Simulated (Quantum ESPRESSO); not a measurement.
**Li3TeI (invented, antiperovskite type): deformation potentials from strained cells**

Wanted: volume and shear deformation potentials of Li3TeI (invented, antiperovskite type), with elastic constants from the same runs. The cell was relaxed beforehand at this level; its volume lies 29.9 % under that of the starting entry.

Calculated with Quantum ESPRESSO 7.5; DFT PBE, scalar-relativistic, plane waves, SG15 norm-conserving pseudopotentials.

### 1. The structure

Symmetry: Pm-3m, No. 221, cubic system. Conventional cell: a = 5.277 Å, b = 5.277 Å, c = 5.277 Å, α = 90.00°, β = 90.00°, γ = 90.00°. I has 12 Li at 3.73 Å nearest. Te has 6 Li at 2.64 Å nearest. Nearest to Li lie 2 Te at 2.64 Å. Farther neighbours and most contacts between anions are not listed.

### 2. Ground state

The self-consistent density of the unstrained cell, on which its band runs build.

scf.in

```
&CONTROL
  calculation = 'scf'
  prefix      = 'x'
  outdir      = './tmp'
  pseudo_dir  = './pseudo'
  tprnfor     = .true.
  tstress     = .true.
/
&SYSTEM
  ibrav       = 0
  nat         = 5
  ntyp        = 3
  ecutwfc     = 80.0
  occupations = 'fixed'
  nbnd        = 23
/
&ELECTRONS
  conv_thr         = 1.0d-12
  mixing_beta      = 0.7
  electron_maxstep = 100
/
ATOMIC_SPECIES
 I     126.9045  I.upf
 Te    127.6000  Te.upf
 Li      6.9400  Li.upf
CELL_PARAMETERS angstrom
     5.276507076    0.000000000    0.000000000
     0.000000000    5.276507076    0.000000000
     0.000000000    0.000000000    5.276507076
ATOMIC_POSITIONS crystal
 I      0.000000000   0.000000000   0.000000000
 Te     0.500000000   0.500000000   0.500000000
 Li     0.500000000   0.500000000   0.000000000
 Li     0.500000000   0.000000000   0.500000000
 Li     0.000000000   0.500000000   0.500000000
K_POINTS automatic
 4 4 4 0 0 0
```

Launch:

```bash
> OMP_NUM_THREADS=1 mpirun -n 4 pw.x -nk 4 -in scf.in > scf.out
```

Output:

```text
Program PWSCF v.7.5

     This program is part of the open-source Quantum ESPRESSO suite
     for quantum simulation of materials; please cite
         "P. Giannozzi et al., J. Phys.:Condens. Matter 21 395502 (2009);
         "P. Giannozzi et al., J. Phys.:Condens. Matter 29 465901 (2017);
         "P. Giannozzi et al., J. Chem. Phys. 152 154105 (2020);
     in publications or presentations arising from this work. More details at

     Message from routine setup:
[...]
Total force =     0.000000     Total SCF correction =     0.000000

     Computing stress (Cartesian axis) and pressure

          total   stress  (Ry/bohr**3)                   (kbar)     P=        0.02
   0.00000014   0.00000000   0.00000000            0.02        0.00        0.00
   0.00000000   0.00000014   0.00000000            0.00        0.02        0.00
   0.00000000   0.00000000   0.00000014            0.00        0.00        0.02

     Writing all to output data dir ./tmp/x.save/ :
     XML data file, charge density, pseudopotentials, collected wavefunctions

   JOB DONE.
[key lines of the parts left out:]
!    total energy              =    -416.55254257 Ry
convergence has been achieved in  11 iterations
```

It took 18 s on 4 MPI ranks of Arm Neoverse V1, shared host; peak memory 0.16 GiB; 72 s of CPU time.

A gap read on the k-mesh alone can miss the band edges.

Numbers from this step:

| Quantity | Value |
| --- | --- |
| free energy | -5667.4861 eV |
| energy per atom | -1133.4972 eV |
| volume per atom | 29.38 Å³ |
| pressure | 0.002 GPa |
| gap on the ground-state mesh | 3.047 eV |

At this level the gap is 3.05 eV on the k-mesh of the self-consistent run, which can miss the band edges.

### 3. Effective masses

The curvature is taken from levels at small steps around each extremum, in 13 directions and at two step lengths.

bands.in

```
&CONTROL
  verbosity = 'high'
  calculation = 'bands'
  prefix      = 'x'
  outdir      = './tmp'
  pseudo_dir  = './pseudo'
/
&SYSTEM
  nbnd = 32
  ibrav       = 0
  nat         = 5
  ntyp        = 3
  ecutwfc     = 80.0
  occupations = 'fixed'
/
&ELECTRONS
  diago_full_acc = .true.
  diago_thr_init = 1.0d-9
  conv_thr         = 1.0d-12
  mixing_beta      = 0.7
  electron_maxstep = 100
/
ATOMIC_SPECIES
 I     126.9045  I.upf
 Te    127.6000  Te.upf
 Li      6.9400  Li.upf
CELL_PARAMETERS angstrom
     5.276507076    0.000000000    0.000000000
     0.000000000    5.276507076    0.000000000
     0.000000000    0.000000000    5.276507076
ATOMIC_POSITIONS crystal
 I      0.000000000   0.000000000   0.000000000
 Te     0.500000000   0.500000000   0.500000000
 Li     0.500000000   0.500000000   0.000000000
 Li     0.500000000   0.000000000   0.500000000
 Li     0.000000000   0.500000000   0.500000000
K_POINTS crystal
 159
   0.000000000  0.000000000  0.000000000 1
   0.006718257  0.000000000  0.000000000 1
   0.000000000  0.006718257  0.000000000 1
   0.000000000  0.000000000  0.006718257 1
   0.004750525  0.004750525  0.000000000 1
   0.004750525 -0.004750525  0.000000000 1
   0.004750525  0.000000000  0.004750525 1
   0.004750525  0.000000000 -0.004750525 1
      [... 151 more points cut here ...]
```

Launch:

```bash
> OMP_NUM_THREADS=1 mpirun -n 4 pw.x -nk 4 -in bands.in > bands.out
```

Output:

```text
[banner, memory and clock lines left out]
Program PWSCF v.7.5

     Atomic positions and unit cell read from directory:
     ./tmp/x.save/

     Message from routine setup:
     using ibrav=0 with symmetry is DISCOURAGED, use correct ibrav instead

     G-vector sticks info

     bravais-lattice index     =            0
     lattice parameter (alat)  =       9.9712  a.u.
     unit-cell volume          =     991.3709 (a.u.)^3
     number of atoms/cell      =            5
     number of atomic types    =            3
     number of electrons       =        42.00
[...]
k = 0.0067 0.0000 0.0000 ( 11981 PWs)   bands (ev):

[...]
k = 0.0000 0.0067 0.0000 ( 11981 PWs)   bands (ev):

[...]
k = 0.0000 0.0000 0.0067 ( 11981 PWs)   bands (ev):

[...]
[... levels at further points cut ...]
          k = 0.0388-0.5388-0.5388 ( 11989 PWs)   bands (ev):

[...]
0.7692   1.9775   2.1948   2.8750   2.9060   6.0694   7.4068   7.7441
     7.7717   9.9792  10.0770  10.2584  10.6153  11.8442  11.8521  12.1778

     XML data file, pseudopotentials, collected wavefunctions
```

It took 3.4 min on 4 MPI ranks; peak memory 0.11 GiB.

Numbers from this step:

```
gap                             : 3.047 eV
least direct gap at the extrema : 3.081 eV
```

Principal masses from central differences at 0.008 and 0.03 1/Å; none where several bands meet, where no mass tensor could be fitted or where the gap at the point is too small for a parabola; 0.04 and 0.08 1/Å away from Γ, extrapolated to zero step, since the plane-wave count jumps with k. Band extrema:

```csv
band,point,k1,k2,k3,valleys in the zone,degeneracy,E - E_VBM (eV),direct gap there (eV),m1 (m_e),m2 (m_e),m3 (m_e),DOS mass of one valley (m_e),conductivity mass (m_e),non-parabolicity (1/eV)
conduction,Γ,0,0,0,1,1,3.047,3.25,0.289,0.289,0.289,0.289,0.289,-
conduction,M,0,0.5,0.5,3,1,3.081,3.081,0.286,0.402,0.402,0.358,0.354,-
valence,M,0,0.5,0.5,3,2,0,3.081,-,-,-,-,-,-
```

The refined gap is 3.047 eV, within a few meV of the value on the ground-state mesh. Spin–orbit coupling is left out, and with these heavy atoms it can move the edges and change the masses.

### 4. Ground state of the strained cell: uniform, +1 %

Uniform scaling of the cell gives the volume potentials and the stiffness against it.

The cell differs from the one that the last finished run ended in (a 5.277 → 5.329 Å, b 5.277 → 5.329 Å, c 5.277 → 5.329 Å).

Changes to scf.in since step 2:

```diff
@@ -17,3 +17,3 @@
 &ELECTRONS
-  conv_thr         = 1.0d-12
+  conv_thr         = 1.0d-10
   mixing_beta      = 0.7
@@ -26,5 +26,5 @@
 CELL_PARAMETERS angstrom
-     5.276507076    0.000000000    0.000000000
-     0.000000000    5.276507076    0.000000000
-     0.000000000    0.000000000    5.276507076
+     5.329272147    0.000000000    0.000000000
+     0.000000000    5.329272147    0.000000000
+     0.000000000    0.000000000    5.329272147
 ATOMIC_POSITIONS crystal
```

Launch:

```bash
> OMP_NUM_THREADS=1 mpirun -n 4 pw.x -nk 4 -in scf.in > scf.out
```

Output:

```text
[banner, memory and clock lines left out]
Program PWSCF v.7.5

     Message from routine setup:
     using ibrav=0 with symmetry is DISCOURAGED, use correct ibrav instead

     G-vector sticks info

     bravais-lattice index     =            0
     lattice parameter (alat)  =      10.0709  a.u.
     unit-cell volume          =    1021.4105 (a.u.)^3
     number of atoms/cell      =            5
     number of atomic types    =            3
     number of electrons       =        42.00
[...]
atom    5 type  3   force =     0.00000000    0.00000000    0.00000000

     Total force =     0.000000     Total SCF correction =     0.000000

     Computing stress (Cartesian axis) and pressure

          total   stress  (Ry/bohr**3)                   (kbar)     P=       -5.02
  -0.00003416   0.00000000   0.00000000           -5.02        0.00        0.00
   0.00000000  -0.00003416   0.00000000            0.00       -5.02        0.00
   0.00000000   0.00000000  -0.00003416            0.00        0.00       -5.02

     XML data file, charge density, pseudopotentials, collected wavefunctions
[key lines of the parts left out:]
!    total energy              =    -416.55202351 Ry
convergence has been achieved in  10 iterations
```

It took 18 s on 4 MPI ranks; peak memory 0.17 GiB; 71 s of CPU time.

The run ends at a pressure of -0.50 GPa.

### 5. Strained cell: uniform, +1 %

The levels at the band extrema in this cell.

bands.in

```
&CONTROL
  verbosity = 'high'
  calculation = 'bands'
  prefix      = 'x'
  outdir      = './tmp'
  pseudo_dir  = './pseudo'
/
&SYSTEM
  nbnd = 29
  ibrav       = 0
  nat         = 5
  ntyp        = 3
  ecutwfc     = 80.0
  occupations = 'fixed'
/
&ELECTRONS
  diago_full_acc = .true.
  diago_thr_init = 1.0d-9
  conv_thr         = 1.0d-10
  mixing_beta      = 0.7
  electron_maxstep = 100
/
ATOMIC_SPECIES
 I     126.9045  I.upf
 Te    127.6000  Te.upf
 Li      6.9400  Li.upf
CELL_PARAMETERS angstrom
     5.329272147    0.000000000    0.000000000
     0.000000000    5.329272147    0.000000000
     0.000000000    0.000000000    5.329272147
ATOMIC_POSITIONS crystal
 I      0.000000000   0.000000000   0.000000000
 Te     0.500000000   0.500000000   0.500000000
 Li     0.500000000   0.500000000   0.000000000
 Li     0.500000000   0.000000000   0.500000000
 Li     0.000000000   0.500000000   0.500000000
K_POINTS crystal
 7
   0.000000000  0.000000000  0.000000000 1
   0.000000000  0.500000000  0.500000000 1
   0.500000000  0.000000000  0.500000000 1
   0.500000000  0.500000000  0.000000000 1
   0.000000000  0.500000000  0.500000000 1
   0.500000000  0.000000000  0.500000000 1
   0.500000000  0.500000000  0.000000000 1
```

Launch:

```bash
> OMP_NUM_THREADS=1 mpirun -n 4 pw.x -nk 4 -in bands.in > bands.out
```

Output:

```text
[banner, memory and clock lines left out]
Program PWSCF v.7.5

     Atomic positions and unit cell read from directory:
     ./tmp/x.save/

     Message from routine setup:
     using ibrav=0 with symmetry is DISCOURAGED, use correct ibrav instead

     G-vector sticks info

     bravais-lattice index     =            0
     lattice parameter (alat)  =      10.0709  a.u.
     unit-cell volume          =    1021.4105 (a.u.)^3
     number of atoms/cell      =            5
     number of atomic types    =            3
     number of electrons       =        42.00
[...]
k = 0.5000 0.0000 0.5000 ( 12408 PWs)   bands (ev):

[...]
7.5032   9.8175   9.8175   9.8326  10.3835

          k = 0.5000 0.5000 0.0000 ( 12408 PWs)   bands (ev):

[...]
7.5032   9.8175   9.8175   9.8326  10.3835

     [... levels at further points cut ...]
          k = 0.5000 0.5000 0.0000 ( 12408 PWs)   bands (ev):

[...]
-32.0224 -32.0218 -32.0011 -32.0011 -32.0011  -8.0848  -6.5498   0.5960
     0.5960   1.7837   2.0110   2.6762   2.6762   5.7894   7.0737   7.5032
     7.5032   9.8175   9.8175   9.8326  10.3835

     XML data file, pseudopotentials, collected wavefunctions
```

Elapsed: 9.5 s, on 4 MPI ranks; peak memory 0.17 GiB.

From the highest filled level of the list; bands 1 to 21 are filled. Levels at the listed points:

```csv
k1,k2,k3,band 19 (eV),band 20 (eV),band 21 (eV),band 22 (eV),band 23 (eV),band 24 (eV)
0,0,0,-0.1889,-0.1889,-0.1889,2.984,4.252,4.252
0,0.5,0.5,-0.6652,0,0,3.113,4.397,4.827
0.5,0,0.5,-0.6652,0,0,3.113,4.397,4.827
0.5,0.5,0,-0.6652,0,0,3.113,4.397,4.827
0,0.5,0.5,-0.6652,0,0,3.113,4.397,4.827
0.5,0,0.5,-0.6652,0,0,3.113,4.397,4.827
0.5,0.5,0,-0.6652,0,0,3.113,4.397,4.827
```

### 6. Ground state of the strained cell: uniform, -1 %

The same strain reversed: the difference of the two runs gives the linear term.

The cell differs from the one that the last finished run ended in (a 5.329 → 5.224 Å, b 5.329 → 5.224 Å, c 5.329 → 5.224 Å).

Changes to scf.in since step 4:

```diff
@@ -26,5 +26,5 @@
 CELL_PARAMETERS angstrom
-     5.329272147    0.000000000    0.000000000
-     0.000000000    5.329272147    0.000000000
-     0.000000000    0.000000000    5.329272147
+     5.223742005    0.000000000    0.000000000
+     0.000000000    5.223742005    0.000000000
+     0.000000000    0.000000000    5.223742005
 ATOMIC_POSITIONS crystal
```

Launch:

```bash
> OMP_NUM_THREADS=1 mpirun -n 4 pw.x -nk 4 -in scf.in > scf.out
```

Output:

```text
[banner, memory and clock lines left out]
Program PWSCF v.7.5

     Message from routine setup:
     using ibrav=0 with symmetry is DISCOURAGED, use correct ibrav instead

     G-vector sticks info

     bravais-lattice index     =            0
     lattice parameter (alat)  =       9.8714  a.u.
     unit-cell volume          =     961.9262 (a.u.)^3
     number of atoms/cell      =            5
     number of atomic types    =            3
     number of electrons       =        42.00
[...]
atom    5 type  3   force =     0.00000000    0.00000000    0.00000000

     Total force =     0.000000     Total SCF correction =     0.000000

     Computing stress (Cartesian axis) and pressure

          total   stress  (Ry/bohr**3)                   (kbar)     P=        5.79
   0.00003934   0.00000000   0.00000000            5.79        0.00        0.00
   0.00000000   0.00003934   0.00000000            0.00        5.79        0.00
   0.00000000   0.00000000   0.00003934            0.00        0.00        5.79

     XML data file, charge density, pseudopotentials, collected wavefunctions
[key lines of the parts left out:]
!    total energy              =    -416.55197064 Ry
convergence has been achieved in  10 iterations
```

The job ended after 17 s (4 MPI ranks; peak memory 0.17 GiB; 69 s of CPU time).

The run ends at a pressure of 0.58 GPa.

### 7. Strained cell: uniform, -1 %

Changes to bands.in since step 5:

```diff
@@ -27,5 +27,5 @@
 CELL_PARAMETERS angstrom
-     5.329272147    0.000000000    0.000000000
-     0.000000000    5.329272147    0.000000000
-     0.000000000    0.000000000    5.329272147
+     5.223742005    0.000000000    0.000000000
+     0.000000000    5.223742005    0.000000000
+     0.000000000    0.000000000    5.223742005
 ATOMIC_POSITIONS crystal
```

Launch:

```bash
> OMP_NUM_THREADS=1 mpirun -n 4 pw.x -nk 4 -in bands.in > bands.out
```

Output:

```text
[banner, memory and clock lines left out]
Program PWSCF v.7.5

     Atomic positions and unit cell read from directory:
     ./tmp/x.save/

     Message from routine setup:
     using ibrav=0 with symmetry is DISCOURAGED, use correct ibrav instead

     G-vector sticks info

     bravais-lattice index     =            0
     lattice parameter (alat)  =       9.8714  a.u.
     unit-cell volume          =     961.9262 (a.u.)^3
     number of atoms/cell      =            5
     number of atomic types    =            3
     number of electrons       =        42.00
[...]
k = 0.5000 0.0000 0.5000 ( 11576 PWs)   bands (ev):

[...]
7.9574  10.4702  10.5106  10.5106  11.1338

          k = 0.5000 0.5000 0.0000 ( 11576 PWs)   bands (ev):

[...]
7.9574  10.4702  10.5106  10.5106  11.1338

     [... levels at further points cut ...]
          k = 0.5000 0.5000 0.0000 ( 11576 PWs)   bands (ev):

[...]
-31.5622 -31.5614 -31.5370 -31.5369 -31.5369  -7.6999  -6.1557   0.8956
     0.8956   2.1974   2.4234   3.1790   3.1790   6.2253   7.6650   7.9574
     7.9574  10.4702  10.5106  10.5106  11.1338

     XML data file, pseudopotentials, collected wavefunctions
```

Wall time 8.9 s (4 MPI ranks); peak memory 0.17 GiB; 35 s of CPU time.

From the highest filled level of the list; bands 1 to 21 are filled. Levels at the listed points:

```csv
k1,k2,k3,band 19 (eV),band 20 (eV),band 21 (eV),band 22 (eV),band 23 (eV),band 24 (eV)
0,0,0,-0.2181,-0.2181,-0.2181,3.114,4.239,4.239
0,0.5,0.5,-0.7556,0,0,3.046,4.486,4.778
0.5,0,0.5,-0.7556,0,0,3.046,4.486,4.778
0.5,0.5,0,-0.7556,0,0,3.046,4.486,4.778
0,0.5,0.5,-0.7556,0,0,3.046,4.486,4.778
0.5,0,0.5,-0.7556,0,0,3.046,4.486,4.778
0.5,0.5,0,-0.7556,0,0,3.046,4.486,4.778
```

### 8. Ground state of the strained cell: along z, +1 %

A stretch along z lowers the symmetry: it can split degenerate edges and shift valleys on the z axis against those on x and y.

The cell differs from the one that the last finished run ended in (a 5.224 → 5.277 Å, b 5.224 → 5.277 Å, c 5.224 → 5.329 Å).

Changes to scf.in since step 6:

```diff
@@ -26,5 +26,5 @@
 CELL_PARAMETERS angstrom
-     5.223742005    0.000000000    0.000000000
-     0.000000000    5.223742005    0.000000000
-     0.000000000    0.000000000    5.223742005
+     5.276507076    0.000000000    0.000000000
+     0.000000000    5.276507076    0.000000000
+     0.000000000    0.000000000    5.329272147
 ATOMIC_POSITIONS crystal
```

Launch:

```bash
> OMP_NUM_THREADS=1 mpirun -n 4 pw.x -nk 4 -in scf.in > scf.out
```

Output:

```text
[banner, memory and clock lines left out]
Program PWSCF v.7.5

     Message from routine setup:
     using ibrav=0 with symmetry is DISCOURAGED, use correct ibrav instead

     G-vector sticks info

     bravais-lattice index     =            0
     lattice parameter (alat)  =       9.9712  a.u.
     unit-cell volume          =    1001.2846 (a.u.)^3
     number of atoms/cell      =            5
     number of atomic types    =            3
     number of electrons       =        42.00
[...]
atom    5 type  3   force =     0.00000000    0.00000000    0.00000000

     Total force =     0.000000     Total SCF correction =     0.000000

     Computing stress (Cartesian axis) and pressure

          total   stress  (Ry/bohr**3)                   (kbar)     P=       -1.70
  -0.00000454   0.00000000   0.00000000           -0.67        0.00        0.00
   0.00000000  -0.00000454   0.00000000            0.00       -0.67        0.00
   0.00000000   0.00000000  -0.00002569            0.00        0.00       -3.78

     XML data file, charge density, pseudopotentials, collected wavefunctions
[key lines of the parts left out:]
!    total energy              =    -416.55241558 Ry
convergence has been achieved in  10 iterations
```

It took 28 s on 4 MPI ranks; peak memory 0.17 GiB; 1.9 min of CPU time.

The run ends at a pressure of -0.17 GPa.

### 9. Strained cell: along z, +1 %

Changes to bands.in since step 7:

```diff
@@ -27,5 +27,5 @@
 CELL_PARAMETERS angstrom
-     5.223742005    0.000000000    0.000000000
-     0.000000000    5.223742005    0.000000000
-     0.000000000    0.000000000    5.223742005
+     5.276507076    0.000000000    0.000000000
+     0.000000000    5.276507076    0.000000000
+     0.000000000    0.000000000    5.329272147
 ATOMIC_POSITIONS crystal
```

Launch:

```bash
> OMP_NUM_THREADS=1 mpirun -n 4 pw.x -nk 4 -in bands.in > bands.out
```

Output:

```text
[banner, memory and clock lines left out]
Program PWSCF v.7.5

     Atomic positions and unit cell read from directory:
     ./tmp/x.save/

     Message from routine setup:
     using ibrav=0 with symmetry is DISCOURAGED, use correct ibrav instead

     G-vector sticks info

     bravais-lattice index     =            0
     lattice parameter (alat)  =       9.9712  a.u.
     unit-cell volume          =    1001.2846 (a.u.)^3
     number of atoms/cell      =            5
     number of atomic types    =            3
     number of electrons       =        42.00
[...]
k = 0.5000 0.0000 0.4950 ( 12140 PWs)   bands (ev):

[...]
7.6723  10.0027  10.0170  10.0749  10.6083

          k = 0.5000 0.5000 0.0000 ( 12112 PWs)   bands (ev):

[...]
7.6173  10.0553  10.0553  10.0759  10.6805

     [... levels at further points cut ...]
          k = 0.5000 0.5000 0.0000 ( 12112 PWs)   bands (ev):

[...]
-31.8740 -31.8716 -31.8508 -31.8503 -31.8503  -7.9584  -6.4231   0.6986
     0.6986   1.9285   2.1351   2.8247   2.8247   5.9062   7.2337   7.6173
     7.6173  10.0553  10.0553  10.0759  10.6805

     XML data file, pseudopotentials, collected wavefunctions
```

Run time: 9.6 s. Hardware: 4 MPI ranks; peak memory 0.17 GiB.

From the highest filled level of the list; bands 1 to 21 are filled. Levels at the listed points:

```csv
k1,k2,k3,band 19 (eV),band 20 (eV),band 21 (eV),band 22 (eV),band 23 (eV),band 24 (eV)
0,0,0,-0.213,-0.213,-0.1976,3.016,4.207,4.273
0,0.5,0.5,-0.6988,-0.0058,0,3.095,4.434,4.817
0.5,0,0.5,-0.6988,-0.0058,0,3.095,4.434,4.817
0.5,0.5,0,-0.7132,-0.0236,-0.0236,3.058,4.386,4.769
0,0.5,0.5,-0.6988,-0.0058,0,3.095,4.434,4.817
0.5,0,0.5,-0.6988,-0.0058,0,3.095,4.434,4.817
0.5,0.5,0,-0.7132,-0.0236,-0.0236,3.058,4.386,4.769
```

(Part 1 of 2 ends here.)

[Launcher and loader lines and one remark on files are left out of these logs.]

[Logs are printed without paths, hosts, clocks, repeated set-up lines and the standing remarks that a program may print on its own settings, such as how far it seeks lower states.]

[Hosts, paths, dates, database ids (printed as entryN), source tags and the programs' standing remarks are cut or masked in the printed files.]
